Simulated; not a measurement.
# Changed inputs in constrained RPA: CuTe2 (1T sheet), part 2 of 2

Wanted: the sensitivity and cost of U and J for CuTe2 (1T sheet).

Constrained RPA on PBE, plane waves, PAW.

So far. Step 3 (Changed: 3×3×1 mesh): On the Cu d shell, screening brings the on-site interaction from 27.0 eV down to U = 8.14 eV. Step 5 (Changed: accuracy low): On the Cu d shell, screening brings the on-site interaction from 27.0 eV down to U = 8.56 eV.

## Step 6: Changed: a wide Fermi-Dirac smearing

File input.yaml:

```yaml
crystal:
  lattice:
    - [0.0, 2.55536536, 2.55536536]
    - [2.55536536, -2.55536536, 0.0]
    - [17.50741215, 17.50741215, -17.50741215]
  atoms:
    - { symbol: Cu, position: [0.0, 0.0, 0.3176038264] }
    - { symbol: Te, position: [0.3333333333, 0.6666666667, 0.3723709667] }
    - { symbol: Te, position: [0.6666666667, 0.3333333333, 0.2628366861] }
  periodic: [true, true, false]
kpoints:
  mp_grid: { grid: [6, 6, 1] }
hamiltonian:
  xc: pbe
scf:
  occupations: { method: fermi_dirac, width: 1.0 }
  n_extra_bands: 19
  max_iter: 150
  lower_state_search: "off"
output:
  crpa:
    kmesh: [6, 6, 1]
    target_bands: [v10, c1]
    projections: [{ species: Cu, l: d, shell: 3 }, { species: Te, l: p, shell: 5 }]
```

Started as:

```bash
$ dft run input.yaml --threads 4 --pin off --max-ram 14745MiB --backend cpu --events-out ev --progress --plain --runs-dir out
```

Numbers of over 12 decimals in the logs are rounded to 6 here.

What it wrote:

```text
scf.n_extra_bands = 19 over 26 filled bands (N_el = 51.0): the run solves 45 bands
Engine: dft, aarch64-unknown-linux-gnu
Pseudopotentials: kind: paw
Pseudopotential: Cu, paw, valence charge 19, recommended cutoff 420 eV (normal), Cu.paw
Pseudopotential: Te, paw, valence charge 16, recommended cutoff 420 eV (normal), Te.paw
Functional definition: PBE
  parameter kappa = 0.804
  parameter beta = 0.066725
  exchange = pbe_x(kappa = kappa, mu = beta*pi^2/3)
  correlation = pbe_c(beta = beta)
Crystal: 3 atoms, lattice volume = 342.965 Å³
[...]
Error: refused after 8 iterations: slab_electrons_in_vacuum = 1.72e-4 (threshold 1.00e-6); electrons that its smearing lays highest leave the slab for the vacuum on both its sides, from a quarter of the vector that does not repeat out to the cut: the least energy of a wave there at their k-point stands 5.4 eV under their level, and 1.72e-4 e/Å² of theirs stand a quarter out or further, so that the energy and levels can hang on that vector's length. Under a cutoff below the recommended one the basis itself can leave a density there or draw electrons out: first raise basis.ecutwfc. Narrow scf.occupations.width, or fill by another scf.occupations.method. [rest of the remark cut]
```

The job ended after 3.6 s (4 threads of Arm Neoverse V1, shared host; peak memory 0.69 GiB).

Residual by cycle:

cycle, log10 residual and a bar from the least value:
```
        1       -0.3 ##############################
        2       -2.2 ######################
        3       -1.9 #######################
        4       -2.5 #####################
        5       -3.7 ################
        6       -5.2 #########
        7       -7.0 ##
        8       -7.3
```

The run ended with an error.

After 8 cycles the residual stands at 4.6e-8.

The program's message: “Error: refused after 8 iterations: slab_electrons_in_vacuum = 1.72e-4 (threshold 1.00e-6); electrons that its smearing lays highest leave the slab for the vacuum on both its sides, from a quarter of t …”

The fault put into this input: a wide Fermi-Dirac smearing.

## Step 7: Changed: strain -1.5%

The cell differs from the one that the last finished run ended in (a 3.614 → 3.560 Å, b 3.614 → 3.560 Å).

input.yaml: that of step 6 with these lines changed.

```diff
@@ -2,4 +2,4 @@
   lattice:
-    - [0.0, 2.55536536, 2.55536536]
-    - [2.55536536, -2.55536536, 0.0]
+    - [0.0, 2.5170348796, 2.5170348796]
+    - [2.5170348796, -2.5170348796, 0.0]
     - [17.50741215, 17.50741215, -17.50741215]
@@ -15,3 +15,3 @@
 scf:
-  occupations: { method: fermi_dirac, width: 1.0 }
+  occupations: { method: gaussian, width: 0.08 }
   n_extra_bands: 19
@@ -24 +24,6 @@
     projections: [{ species: Cu, l: d, shell: 3 }, { species: Te, l: p, shell: 5 }]
+  local_orbitals:
+    kmesh: [12, 12, 1]
+    orbitals: [{ species: Cu, l: d, shell: 3 }, { species: Te, l: p, shell: 5 }]
+    window: { bands: [v10, c1] }
+    seedname: lo
```

What it wrote:

```text
[...]
Crystal: 3 atoms, lattice volume = 332.753 Å³
Basis set: ecut = 420 eV, 6443 PW (Γ)
Bands: 45, of which v1, the nominal top of the filled ones, is band 26 counted from 1 (25 counted from 0)
Symmetry: 12 space group operations
[...]
k-points: 7 of 36
[...]
screened: U = 4.3336 eV, U' = 3.5900 eV, J = 0.3148 eV
      screened, to within: U = 1.4e-2 eV, U' = 1.4e-2 eV, J = 1.5e-3 eV
      bare: V = 9.6280 eV, V' = 8.3985 eV, J = 0.5108 eV
    Site 2, 5P, 3 of 3 p orbitals (Wannier functions 9, 10, 11; wannier90's mr 1, 2, 3):
      screened: U = 4.3336 eV, U' = 3.5900 eV, J = 0.3148 eV
      screened, to within: U = 1.4e-2 eV, U' = 1.4e-2 eV, J = 1.5e-3 eV
      bare: V = 9.6280 eV, V' = 8.3985 eV, J = 0.5108 eV
[...]
[key lines of the parts left out:]
SCF converged after 9 iterations
Free energy (F): -20584.543857 eV
Fermi energy:    -4.907793 eV
```

Run time: 17 min. Hardware: 4 threads; peak memory 2.4 GiB.

Numbers from this step:

| Item | Value |
| --- | --- |
| U | 8.493 eV |
| U prime (inter-orbital) | 6.957 eV |
| J | 0.7672 eV |
| bare V | 26.95 eV |
| bare J | 0.9287 eV |
| stated bound on U | 0.03395 eV |
| U over bare V | 0.3151 |
| electrons in the window | 19.00 |
| head of the constrained inverse dielectric matrix | 0.7027 |
| least eigenvalue of the projection's overlap | 0.5745 |
| target functions | 11 |
| bands in the sums | 54 |
| r.m.s. miss of the model bands | 8.05e-4 eV |
| width of the target bands | 8.136 eV |
| weight of the projected orbitals in the window | 0.9466 |

On the Cu d shell, screening brings the on-site interaction from 27.0 eV down to U = 8.49 eV.

## Step 8: Side by side

Times are wall times on 4 threads of Arm Neoverse V1, shared host, good to a factor of about two.

| run | bare V (eV) | U (eV) | J (eV) | bound on U (eV) | width (eV) | time |
| --- | --- | --- | --- | --- | --- | --- |
| target window | 27.00 | 8.561 | 0.769 | 0.0347 | 7.74 | 18 min |
| 3×3×1 mesh | 27.01 | 8.136 | 0.769 | 0.0145 | 7.74 | 2.9 min |
| accuracy low | 27.00 | 8.561 | 0.769 | 0.1664 | 7.74 | 16 min |
| strain -1.5% | 26.95 | 8.493 | 0.767 | 0.0339 | 8.14 | 17 min |

## Step 9: Results

```
target window : U 8.56 eV, J 0.77 eV
3×3×1 mesh    : U 8.14 eV, J 0.77 eV
accuracy low  : U 8.56 eV, J 0.77 eV
strain -1.5%  : U 8.49 eV, J 0.77 eV
```

In words: 3×3×1 mesh moves U by −0.43 eV at 0.16 times the time. Accuracy low moves U by −0.001 eV (within the solver's bounds, for the mean over orbitals). Strain -1.5% moves U by −0.07 eV (within the solver's bounds, for the mean over orbitals). The printed bound covers the solver alone, not the mesh, and no denser mesh than the base was run. The parent state is non-magnetic and the interaction static (zero frequency); U depends on the window and the orbitals, so it belongs to this model alone. A window that holds the anion p bands defines a model with explicit ligands; its U belongs to that model and is not the U of DFT+U.

[Paths, hosts, dates, memory and timing lines, banners, echoed tables and standing remarks are left out of the program output.]

[Logs are printed without paths, hosts, clocks, repeated set-up lines and the standing remarks that a program may print on its own settings, such as how far it seeks lower states.]

[Runs of the session that timed out or met a known fault of the program may be left out.]

[Hosts, paths, dates, database ids (printed as entryN), source tags and the programs' standing remarks are cut or masked in the printed files.]
